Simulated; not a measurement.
# Calculated records

```json
{"subject": "3-layer 2H-VSSe (2H stacking) in a perpendicular field", "lattice_ang": [[3.2642, 0.0, -0.0], [-1.6321, 2.8269, -0.0], [0.0, 0.0, 33.1699]], "atoms": [["Se", 0.3333, 0.6667, 0.2713], ["V", 1.0, 1.0, 0.3212], ["S", 0.3333, 0.6667, 0.3644], ["Se", 1.0, 1.0, 0.4535], ["V", 0.3333, 0.6667, 0.5034], ["S", 0.0, 1.0, 0.5465], ["Se", 0.3333, 0.6667, 0.6353], ["V", 0.0, 1.0, 0.6852], ["S", 0.3333, 0.6667, 0.7287]], "method": "plane-wave DFT, PBE+U-D3(BJ), built-in PAW (and 2 further levels or steps)", "program": "unnamed code", "settings_of_one_run": "cutoff 420 eV, 18×18×1 k-mesh, smearing width 0.02585 eV, collinear spin, 3 layers, stack 3-layer 2H-VSSe (2H stacking), PAW set soft 2, Hubbard terms V d U_eff 3 eV, starting moments -0.2 1.22 -0.15 -0.21 1.21 -0.15 -0.22 1.22 -0.15 μB", "cost": "11 runs, 90 min in all on 4 threads of Intel Xeon Platinum 8488C (Sapphire Rapids), shared host (the runs of this entry)", "notes": "In doubt: warnings of the run leave room for a lower electronic state (in some of the runs), so energies may not be the lowest and differences between runs may mislead. The run is spin-polarised, with a total moment of 3.00 μB a cell (absolute 5.97). The program’s warnings: filled band counts differ across k points, stability check not made and xc potential rough in thin density. There is no gap over 0.03 eV, with or without the field. Spin-orbit coupling is left out. The program flags that a lower electronic or magnetic state may exist in some of these runs, so differences between them are in doubt.", "results": {"gap_without_field": "none", "work_function_upper_face": "6.21 eV", "step_between_the_vacuum_levels": "0.821 eV", "equivalent_conductor_thickness_atoms_held": "17.1 Å", "equivalent_conductor_thickness_atoms_relaxed": "17.2 Å"}}
```

[Logs are printed without paths, hosts, clocks, repeated set-up lines and the standing remarks that a program may print on its own settings, such as how far it seeks lower states.]

[Hosts, paths, dates, database ids (printed as entryN), source tags and the programs' standing remarks are cut or masked in the printed files.]

[Maps of the electrostatic potential energy from the program leave out the sawtooth potential of an applied field or a dipole correction, so their vacuum need not be flat; planar profiles and work functions include it.]
